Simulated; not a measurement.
# Stack of 1T-CdI2 under bismuthene, unshifted in a perpendicular field

Aim: how the stack of 1T-CdI2 under bismuthene, unshifted screens a field along its normal, and what the field does to its bands. A positive field points along +c.

Main program and level: unnamed code; plane-wave DFT, r2SCAN-D4, built-in PAW.

### Step 1. Starting point

The cell holds 5 atoms: 2 I, 1 Cd and 2 Bi. Its edges and angles: a = 4.335 Å, b = 4.335 Å, c = 45.613 Å, α = 90.0°, β = 90.0°, γ = 120.0°. Regions: layer 1: 1T-CdI2, 3 atoms (2 I and 1 Cd); layer 2: bismuthene, 2 atoms (2 Bi). Vacuum lies along c.

Coordinates:

```cif
data_structure
_symmetry_space_group_name_H-M 'P 1'
_symmetry_Int_Tables_number 1
_cell_length_a 4.3350
_cell_length_b 4.3350
_cell_length_c 45.6129
_cell_angle_alpha 90.000
_cell_angle_beta 90.000
_cell_angle_gamma 120.000
_cell_volume 742.33
loop_
_atom_site_label
_atom_site_type_symbol
_atom_site_fract_x
_atom_site_fract_y
_atom_site_fract_z
_atom_site_occupancy
I1 I 0.66667 0.33333 0.41984 1
Cd2 Cd 0.00000 0.00000 0.44640 1
I3 I 0.33333 0.66667 0.47296 1
Bi4 Bi 0.66667 0.33333 0.54202 1
Bi5 Bi 0.33333 0.66667 0.58016 1
```

### Step 2. Relaxing the slab

The starting cell is a guess, so the in-plane lattice and the atoms are relaxed first, with the slab cut off from its images along the normal.

Contents of input.yaml:

```yaml
crystal:
  lattice:
    - [4.335, 0.0, 0.0]
    - [-2.1675, 3.7542201254, 0.0]
    - [0.0, 0.0, 45.6129326565]
  atoms:
    - { symbol: I, position: [0.6666666667, 0.3333333333, 0.41983707] }
    - { symbol: Cd, position: [0.0, 0.0, 0.4463967814] }
    - { symbol: I, position: [0.3333333333, 0.6666666667, 0.4729564928] }
    - { symbol: Bi, position: [0.6666666667, 0.3333333333, 0.5420158542] }
    - { symbol: Bi, position: [0.3333333333, 0.6666666667, 0.58016293] }
  periodic: [true, true, false]
kpoints:
  mp_grid: { grid: [12, 12, 1] }
hamiltonian:
  xc: r2scan
  dispersion: d4
scf:
  occupations: { method: fermi_dirac, width: 0.05 }
  convergence: { dr2_threshold: 1.0e-09 }
relax:
  f_tol: 0.004
  max_steps: 90
  cell: {}
output:
  write_potential: true
  write_density: true
  volumetric_format: npy
```

Launch:

```
> dft run input.yaml --threads 4 --pin off --max-ram 12288MiB --backend cpu --events-out ev --progress --plain --runs-dir out
```

Numbers of over 12 decimals in the logs are rounded to 6 here.

Output:

```text
Warning: relax.cell: scf.convergence.dr2_threshold = 1e-9 eV is looser than the 1.66812551401e-10 eV advised for a relaxation that steers and ends on the stress (1e-10 eV for each atom of the cell: 5, times the square of relax.cell.stress_2d_tol = 0.05 N/m over 17.3 Å (the atoms' height at the walk's start and 5 Å past either face), 2.888e-2 GPa, over a crystal's default 0.05). What an SCF threshold leaves in a stress goes as its square root, and in the free energy as the threshold itself, and one threshold admits the most on a small cell: [figures from the program's tests cut] Set scf.convergence.dr2_threshold to 1.66812551401e-10 eV or tighter. [rest of the remark cut]
Engine: dft, x86_64-unknown-linux-gnu
Pseudopotentials: kind: paw
Pseudopotential: I, paw, valence charge 17, recommended cutoff 500 eV (meta_gga), I.paw
Pseudopotential: Cd, paw, valence charge 20, recommended cutoff 500 eV (meta_gga), Cd.paw
Pseudopotential: Bi, paw, valence charge 15, recommended cutoff 500 eV (meta_gga), Bi.paw
Functional definition: r2SCAN
  parameter k0 = 0.174
  parameter k1 = 0.065
  parameter a1 = 4.9479
  exchange = r2scan_x(k0 = k0, k1 = k1, a1 = a1)
  correlation = r2scan_c
Crystal: 5 atoms, lattice volume = 742.330 Å³
Basis set: ecut = 500 eV, 18749 PW (Γ), exchange–correlation on 128×128×1440 points (64 copies of the dense FFT grid, shifted against one another)
Bands: 51, of which v1, the nominal top of the filled ones, is band 42 counted from 1 (41 counted from 0)
Symmetry: 6 space group operations
Space group: P3m1 (ITA 156), of the structure as read, at distance tolerance 9.1e-5 Å
k-points: 19 of 144 (time reversal used)
Non-local potential: I, projectors of the file, l = 0: 2, l = 1: 2, l = 2: 2, l = 3: 2
Non-local potential: Cd, projectors of the file, l = 0: 3, l = 1: 2, l = 2: 2, l = 3: 1
Non-local potential: Bi, projectors of the file, l = 0: 2, l = 1: 2, l = 2: 2, l = 3: 2
PAW form: soft (Blöchl's): semilocal exchange-correlation on the pseudo side does not see the compensation charge
PAW frozen core: I, regenerated for the run's functional (the file was generated under x = pbe(κ = 0.804, μ = 0.219515), c = pbe(β = 0.066725))
PAW frozen core: Cd, regenerated for the run's functional (the file was generated under x = pbe(κ = 0.804, μ = 0.219515), c = pbe(β = 0.066725))
PAW frozen core: Bi, regenerated for the run's functional (the file was generated under x = pbe(κ = 0.804, μ = 0.219515), c = pbe(β = 0.066725))
PAW one-centre angular grid: I, 590 points (default); XC on 160 Gauss nodes
PAW one-centre angular grid: Cd, 590 points (default); XC on 160 Gauss nodes
PAW one-centre angular grid: Bi, 590 points (default); XC on 160 Gauss nodes
Initial density: superposition of atomic densities (neutral atoms: chi_scale 0, normalization atom), corrected by the library's trained network
Initial wavefunctions: pseudopotential atomic-orbital guess
Functional: x = r2scan, c = r2scan; τ floored in thin density (d = 2e-4 eV/Å³)
SCF iter   1: F=—  HF=-48147.324141 eV  |F-HF|=—  |Δ(HF+E_count)|=         —  Δρ=2.03e-3  dr2=1.56e-1  dr2_τ=2.03e-2  ethr=1.77e-3  ⟨swp⟩=21.0  Hψ=6932  notcnv=0  defer=12
preconditioner: auto → Resta (q_TF=auto, 1.897 Å⁻¹)  ε∞=1.5  [insulator: Δε(μ)=1.057 eV  Ē_g=11.111 eV  σ=0.050 eV  W_gap=1.00  n_scr=104 (ndim 8)  ℏωp=8.2 eV  f_vac=0.754  D(μ)=0.00/eV (n_scr^D=0)  ε∞_Penn≈1.5  vacuum switching on, ρ_ref=9.0e-3 e/Å³]
SCF iter   2: F=—  HF=-48147.354409 eV  |F-HF|=—  |Δ(HF+E_count)|=   3.03e-2  Δρ=1.91e-3  dr2=2.82e-1  dr2_τ=8.88e-4  ethr=1.85e-4  ⟨swp⟩=6.3  Hψ=2174  notcnv=0  defer=68
SCF iter   3: F=—  HF=-48147.332771 eV  |F-HF|=—  |Δ(HF+E_count)|=   2.16e-2  Δρ=1.13e-3  dr2=6.44e-2  dr2_τ=6.53e-4  ethr=1.85e-4  ⟨swp⟩=5.1  Hψ=1552  notcnv=0  defer=53
SCF iter   4: F=—  HF=-48147.328376 eV  |F-HF|=—  |Δ(HF+E_count)|=   4.40e-3  Δρ=6.55e-4  dr2=3.78e-3  dr2_τ=1.96e-4  ethr=7.67e-5  ⟨swp⟩=2.8  Hψ=1171  notcnv=0  defer=51
SCF iter   5: F=—  HF=-48147.329383 eV  |F-HF|=—  |Δ(HF+E_count)|=   1.01e-3  Δρ=3.36e-4  dr2=6.54e-4  dr2_τ=4.07e-5  ethr=4.50e-6  ⟨swp⟩=3.2  Hψ=1962  notcnv=0  defer=51
SCF iter   6: F=—  HF=-48147.329679 eV  |F-HF|=—  |Δ(HF+E_count)|=   2.97e-4  Δρ=1.44e-4  dr2=2.43e-4  dr2_τ=1.50e-5  ethr=7.79e-7  ⟨swp⟩=3.0  Hψ=1969  notcnv=0  defer=51
SCF iter   7: F=—  HF=-48147.329687 eV  |F-HF|=—  |Δ(HF+E_count)|=   7.67e-6  Δρ=4.55e-5  dr2=3.06e-5  dr2_τ=2.92e-7  ethr=2.89e-7  ⟨swp⟩=3.7  Hψ=2005  notcnv=0  defer=51
SCF iter   8: F=—  HF=-48147.329658 eV  |F-HF|=—  |Δ(HF+E_count)|=   2.87e-5  Δρ=7.31e-6  dr2=5.48e-7  dr2_τ=2.32e-8  ethr=3.64e-8  ⟨swp⟩=3.0  Hψ=1822  notcnv=0  defer=51
SCF iter   9: F=—  HF=-48147.329754 eV  |F-HF|=—  |Δ(HF+E_count)|=   9.58e-5  Δρ=3.12e-6  dr2=8.26e-8  dr2_τ=3.65e-9  ethr=6.52e-10  ⟨swp⟩=3.4  Hψ=2163  notcnv=0  defer=51
SCF iter  10: F=—  HF=-48147.329754 eV  |F-HF|=—  |Δ(HF+E_count)|=   3.76e-8  Δρ=7.13e-7  dr2=4.85e-9  dr2_τ=1.89e-10  ethr=9.83e-11  ⟨swp⟩=2.9  Hψ=1890  notcnv=0  defer=51
SCF iter  11: F=-48147.329754 eV  HF=-48147.329754 eV  |F-HF|=1.46e-9  |Δ(HF+E_count)|=   8.00e-9  Δρ=1.72e-7  dr2=3.19e-10  dr2_τ=9.48e-12  ethr=1.19e-12  ⟨swp⟩=13.4  Hψ=7618  notcnv=0
SCF 1 converged in 11 iterations: F = -48147.329754 eV  dr2 = 3.19e-10
  greatest PAW one-centre occupation: 1.002 electrons in one spin orbital (limit 2), on the Cd atom at site 1 (counted from 0), in its partial waves of l = 1
relax step   1: F+E_penalty+E_count = -48147.32975408 eV  Δ(F+E_penalty+E_count) = +0.000e0 eV  max|allowed force component| = 3.314e0 eV/Å  Δτ_max = 0.0000 Å  P = +7.659 N/m  Ω = 742.330 Å³  fix = [c, alpha, beta]  reactions: c +0.000 N/m  (11 SCF iters, accepted)
Crystal: 5 atoms, lattice volume = 749.881 Å³
Basis set: ecut = 500 eV, 18857 PW (Γ), exchange–correlation on 128×128×1440 points (64 copies of the dense FFT grid, shifted against one another)
Initial density: handed on by an earlier stage of this run
Initial wavefunctions: those handed on with the density
iter 1 solved again at ethr=4.34e-5 eV; its pass at ethr=3.10e-3 eV (dr2=3.65e-2 eV) is discarded
SCF iter   1: F=—  HF=-48148.111107 eV  |F-HF|=—  |Δ(HF+E_count)|=         —  Δρ=2.01e-3  dr2=3.42e-2  dr2_τ=5.46e-1  ethr=4.34e-5  ⟨swp⟩=4.6  Hψ=6698  notcnv=0
preconditioner: auto → Resta (q_TF=auto, 1.894 Å⁻¹)  ε∞=1.5  [insulator: Δε(μ)=0.772 eV  Ē_g=11.006 eV  σ=0.050 eV  W_gap=1.00  n_scr=104 (ndim 8)  ℏωp=8.1 eV  f_vac=0.751  D(μ)=0.00/eV (n_scr^D=0)  ε∞_Penn≈1.5  vacuum switching on, ρ_ref=8.8e-3 e/Å³]
[...]
SCF 3 converged in 11 iterations: F = -48148.659134 eV  dr2 = 5.28e-10
relax step   3: F+E_penalty+E_count = -48148.65913382 eV  Δ(F+E_penalty+E_count) = -3.487e-1 eV  max|allowed force component| = 6.558e-1 eV/Å  Δτ_max = 0.1945 Å  P = +0.625 N/m  Ω = 748.771 Å³  energy of the carried Pulay correction = -3.092e-4 eV  fix = [c, alpha, beta]  reactions: c +0.000 N/m  (11 SCF iters, accepted)
[...]
relax step   4: F+E_penalty+E_count = -48148.77392373 eV  Δ(F+E_penalty+E_count) = -1.148e-1 eV  max|allowed force component| = 1.278e-1 eV/Å  Δτ_max = 0.2000 Å  P = -0.344 N/m  Ω = 742.788 Å³  energy of the carried Pulay correction = -2.209e-5 eV  fix = [c, alpha, beta]  reactions: c -0.000 N/m  (12 SCF iters, accepted)
[...]
relax step   5: F+E_penalty+E_count = -48148.80399221 eV  Δ(F+E_penalty+E_count) = -3.007e-2 eV  max|allowed force component| = 1.028e-1 eV/Å  Δτ_max = 0.1943 Å  P = -0.414 N/m  Ω = 737.955 Å³  energy of the carried Pulay correction = +2.115e-4 eV  fix = [c, alpha, beta]  reactions: c -0.000 N/m  (15 SCF iters, accepted)
[...]
relax step   6: F+E_penalty+E_count = -48148.80917360 eV  Δ(F+E_penalty+E_count) = -5.181e-3 eV  max|allowed force component| = 1.406e-1 eV/Å  Δτ_max = 0.1044 Å  P = -0.264 N/m  Ω = 723.427 Å³  energy of the carried Pulay correction = +9.231e-4 eV  fix = [c, alpha, beta]  reactions: c -0.000 N/m  (14 SCF iters, accepted)
[...]
relax step   7: F+E_penalty+E_count = -48148.81300928 eV  Δ(F+E_penalty+E_count) = -3.836e-3 eV  max|allowed force component| = 2.523e-2 eV/Å  Δτ_max = 0.0290 Å  P = -0.146 N/m  Ω = 726.119 Å³  energy of the carried Pulay correction = +7.902e-4 eV  fix = [c, alpha, beta]  reactions: c -0.000 N/m  (10 SCF iters, accepted)
[...]
relax step   8: F+E_penalty+E_count = -48148.81332967 eV  Δ(F+E_penalty+E_count) = -3.204e-4 eV  max|allowed force component| = 3.448e-3 eV/Å  Δτ_max = 0.0038 Å  P = -0.013 N/m  Ω = 724.408 Å³  energy of the carried Pulay correction = +8.746e-4 eV  fix = [c, alpha, beta]  reactions: c -0.000 N/m  (9 SCF iters, accepted)
Initial wavefunctions: pseudopotential atomic-orbital guess (no wavefunctions were taken with the density)
iter 1 solved again at ethr=1.40e-7 eV; its pass at ethr=3.10e-3 eV (dr2=1.18e-4 eV) is discarded
SCF iter   1: F=—  HF=-48148.812369 eV  |F-HF|=—  |Δ(HF+E_count)|=         —  Δρ=1.71e-5  dr2=2.47e-7  dr2_τ=2.27e-6  ethr=1.40e-7  ⟨swp⟩=7.2  Hψ=11064  notcnv=0
preconditioner: auto → Resta (q_TF=auto, 1.905 Å⁻¹)  ε∞=1.6  [insulator: Δε(μ)=0.448 eV  Ē_g=10.830 eV  σ=0.050 eV  W_gap=0.98  n_scr=104 (ndim 8)  ℏωp=8.3 eV  f_vac=0.728  D(μ)=0.02/eV (n_scr^D=0)  ε∞_Penn≈1.6  vacuum switching on, ρ_ref=8.5e-3 e/Å³]
SCF iter   2: F=—  HF=-48148.812466 eV  |F-HF|=—  |Δ(HF+E_count)|=   9.72e-5  Δρ=8.44e-6  dr2=5.87e-8  dr2_τ=5.85e-8  ethr=2.94e-10  ⟨swp⟩=3.7  Hψ=2495  notcnv=0
SCF iter   3: F=—  HF=-48148.812466 eV  |F-HF|=—  |Δ(HF+E_count)|=   2.25e-7  Δρ=1.52e-6  dr2=3.17e-8  dr2_τ=1.83e-9  ethr=6.99e-11  ⟨swp⟩=2.8  Hψ=1872  notcnv=0
SCF iter   4: F=—  HF=-48148.812466 eV  |F-HF|=—  |Δ(HF+E_count)|=  5.75e-10  Δρ=6.66e-7  dr2=2.38e-8  dr2_τ=4.05e-10  ethr=3.78e-11  ⟨swp⟩=3.2  Hψ=1711  notcnv=0
SCF iter   5: F=—  HF=-48148.812466 eV  |F-HF|=—  |Δ(HF+E_count)|=   1.24e-9  Δρ=3.12e-7  dr2=1.04e-9  dr2_τ=9.76e-11  ethr=2.83e-11  ⟨swp⟩=1.9  Hψ=1197  notcnv=0
SCF iter   6: F=-48148.812466 eV  HF=-48148.812466 eV  |F-HF|=4.87e-10  |Δ(HF+E_count)|=  3.64e-10  Δρ=1.03e-7  dr2=1.74e-10  dr2_τ=9.99e-12  ethr=1.19e-12  ⟨swp⟩=29.7  Hψ=7911  notcnv=0
SCF 9 converged in 6 iterations: F = -48148.812466 eV  dr2 = 1.74e-10
relax step   9: F+E_penalty+E_count = -48148.81246604 eV  Δ(F+E_penalty+E_count) = +8.636e-4 eV  max|allowed force component| = 3.477e-3 eV/Å  Δτ_max = 0.0000 Å  P = -0.017 N/m  Ω = 724.408 Å³  fix = [c, alpha, beta]  reactions: c -0.000 N/m  stress off target by 1.67e-2 N/m on what of the cell is left free  SCF on the basis re-selected at this cell (its energy is not comparable with the rows above)  (6 SCF iters)
basis re-selected at this cell: Δ(F+E_penalty+E_count) = +8.636e-4 eV, ΔP = -0.003 N/m vs the last step (what re-selecting the basis moved, of the pressure what is left beyond the Pulay correction that the steps carried, after the strain that the cell walked since its last selection, with what the two solves' SCF thresholds leave and, on support functions, any second-order correction that the steps lacked; it is no m [...]
WARN: The output density's exchange-correlation potential varies sharply where the density is thin. Do not read a vacuum level from v_tot or v_xc, or from such a field of the output density. On a cell that repeats whose density bears no net charge and no dipole along the vacuum's axis use v_es (v_loc + v_h of the components); under efield.dipole_correction with no amplitude use v_es + v_field, which holds any externa [...]
SCF converged after 6 iterations
Free energy (F): -48148.812466 eV
Harris-Foulkes:  -48148.812466 eV  (|F-HF|=4.87e-10)
Internal energy: -48148.812191 eV  (E = F + TS)
E sigma→0 (E₀):  -48148.812328 eV
Entropy (-TS):   -0.000275 eV (-0.055 meV/atom)
Fermi energy:    -4.075957 eV
--- Per-component energies (eV) ---
  E_band       = -2634.879395
  E_kinetic    = 1484.544258
  E_local      = -324630.762660  (includes V_loc(G=0)·N_el)
  E_nonlocal   = 975.557101
  E_hartree    = 161162.771041
  E_xc         = -689.292979
  E_vxc        = -834.802294  (∫ρ·V_xc dr)
  E_paw        = -35162.701873  (= ΣΔE_a)
  E_vpaw       = -2010.465196  (= ΣTr[D̂ρ^β])
  E_aug_tail   = -0.000607  (compensation charges beyond the density's cutoff)
  E_vtau       = 55.504581  (kinetic-family band-sum trace: ∫τ·v_τ [+ j·A + Jᵃ·Aᵃ] dr)
  E_ewald      = 148710.243439
  E_disp       = -0.502340  (pairwise vdW)
  E_core_change = 1.332430  (= ΣΔE_core)
  E_smearing   = -0.000275  (= −TS)
  E_closure    = -0.000000  (closes the sum)
  Σ components = -48148.812466   (vs F -48148.812466, Δ=0.00e0)
--- Forces (eV/Å), atoms counted from 1 ---
  atom   1  I      0.00000000    -0.00000000     0.00028029
  atom   2  Cd    -0.00000000    -0.00000000     0.00214262
  atom   3  I      0.00000000     0.00000000    -0.00315690
  atom   4  Bi     0.00000000     0.00000000    -0.00273952
  atom   5  Bi     0.00000000    -0.00000000     0.00347814
  max |Σ_I F_I| component: 4.62e-6 eV/Å
--- 2D stress c σ (N/m, compression-positive) ---
       -0.016696      -0.000000      -0.000000
        0.000000      -0.016696      -0.000000
       -0.000000      -0.000000      -0.000000
  P = ½ c Tr σ = -0.0167 N/m
--- Band table (eV; the first three rows and the last of 19) ---
  k-point 0: bands = [... 38 lower, -6.7609, -5.0328, -4.2855, -4.2855, -3.5373, -2.7638, -1.5738, -1.5110, ... 5 higher]
  k-point 1: bands = [... 38 lower, -6.7507, -5.1017, -4.9388, -4.4505, -3.0887, -2.4913, -1.6993, -1.3693, ... 5 higher]
  k-point 2: bands = [... 38 lower, -6.7679, -6.0219, -4.9712, -4.8228, -2.9313, -2.6235, -1.3718, -1.0945, ... 5 higher]
  k-point 18: bands = [... 38 lower, -7.4326, -7.3616, -6.3800, -6.3285, -3.3283, -2.6294, -1.1215, -0.9400, ... 5 higher]
  the weakly bound empty levels are not read free of the cell's end (no_gap_told)
--- Relaxed structure (8 steps of the walk, 8 accepted, 1 SCFs on fresh bases) ---
  F+E_penalty+E_count = -48148.81246604 eV   max|allowed force component| = 3.477e-3 eV/Å   (the final SCF, on the basis selected at the relaxed cell)
  cell:  # Å, volume = 724.4082 Å³
    - [4.282352, 0, 0]
    - [-2.141176, 3.708626, 0]
    - [0, 0, 45.6129326565]
  atoms:
    - { symbol: I, position: [0.666667, 0.333333, 0.402066] }
    - { symbol: Cd, position: [-2.6566609535156864e-18, 0, 0.439574] }
    - { symbol: I, position: [0.333333, 0.666667, 0.477219] }
    - { symbol: Bi, position: [0.666667, 0.333333, 0.552420] }
    - { symbol: Bi, position: [0.333333, 0.666667, 0.590090] }
```

Elapsed: 4.4 min, on 4 threads of Intel Xeon Platinum 8488C (Sapphire Rapids), shared host; peak memory 2.8 GiB.

The steps of the relaxation:

| step | energy less that of the first step (eV) | largest force component (eV/Å) | volume (Å³) |
| --- | --- | --- | --- |
| 1 | 0.0000 | 3.3143 | 742.33 |
| 2 | -0.9807 | 1.6715 | 749.88 |
| 3 | -1.3294 | 0.6558 | 748.77 |
| 4 | -1.4442 | 0.1278 | 742.79 |
| 5 | -1.4742 | 0.1028 | 737.95 |
| 6 | -1.4794 | 0.1406 | 723.43 |
| 7 | -1.4833 | 0.0252 | 726.12 |
| 8 | -1.4836 | 0.0034 | 724.41 |
| 9* | -1.4827 | 0.0035 | 724.41 |

Relaxation steps marked * repeat the geometry before them on a plane-wave basis chosen anew for their cell, so energy and pressure can jump there.

Forces are held to the 6 operations that the run works with; a distortion that breaks them can't arise in this run.

| cell as run | before | after | change |
| --- | --- | --- | --- |
| a (Å) | 4.335 | 4.282 | -1.2 % |
| b (Å) | 4.335 | 4.282 | -1.2 % |

The atoms that moved most (Å, along periodic axes as changes of fractional coordinates times the final cell, across vacuum about the mean position):

| atom | dx | dy | dz | length |
| --- | --- | --- | --- | --- |
| I1 | 0.000 | 0.000 | -0.811 | 0.811 |
| Bi4 | 0.000 | 0.000 | 0.475 | 0.475 |
| Bi5 | 0.000 | 0.000 | 0.453 | 0.453 |
| Cd2 | 0.000 | 0.000 | -0.311 | 0.311 |
| I3 | 0.000 | 0.000 | 0.194 | 0.194 |

The relaxed structure:

```xyz
5
Lattice="4.2824 0.0000 0.0000 -2.1412 3.7086 0.0000 0.0000 0.0000 45.6129" Properties=species:S:1:pos:R:3
I     2.1412    1.2362   18.3394
Cd    0.0000    0.0000   20.0503
I     0.0000    2.4724   21.7674
Bi    2.1412    1.2362   25.1975
Bi    0.0000    2.4724   26.9157
```

Numbers from this step:

| Quantity | Value |
| --- | --- |
| energy at zero smearing | -48148.8123 eV |

The lattice constant a goes from 4.335 to 4.282 Å.

[end of part 1 of 3]

[Logs are printed without paths, hosts, clocks, repeated set-up lines and the standing remarks that a program may print on its own settings, such as how far it seeks lower states.]

[Hosts, paths, dates, database ids (printed as entryN), source tags and the programs' standing remarks are cut or masked in the printed files.]

[Maps of the electrostatic potential energy from the program leave out the sawtooth potential of an applied field or a dipole correction, so their vacuum need not be flat; planar profiles and work functions include it.]
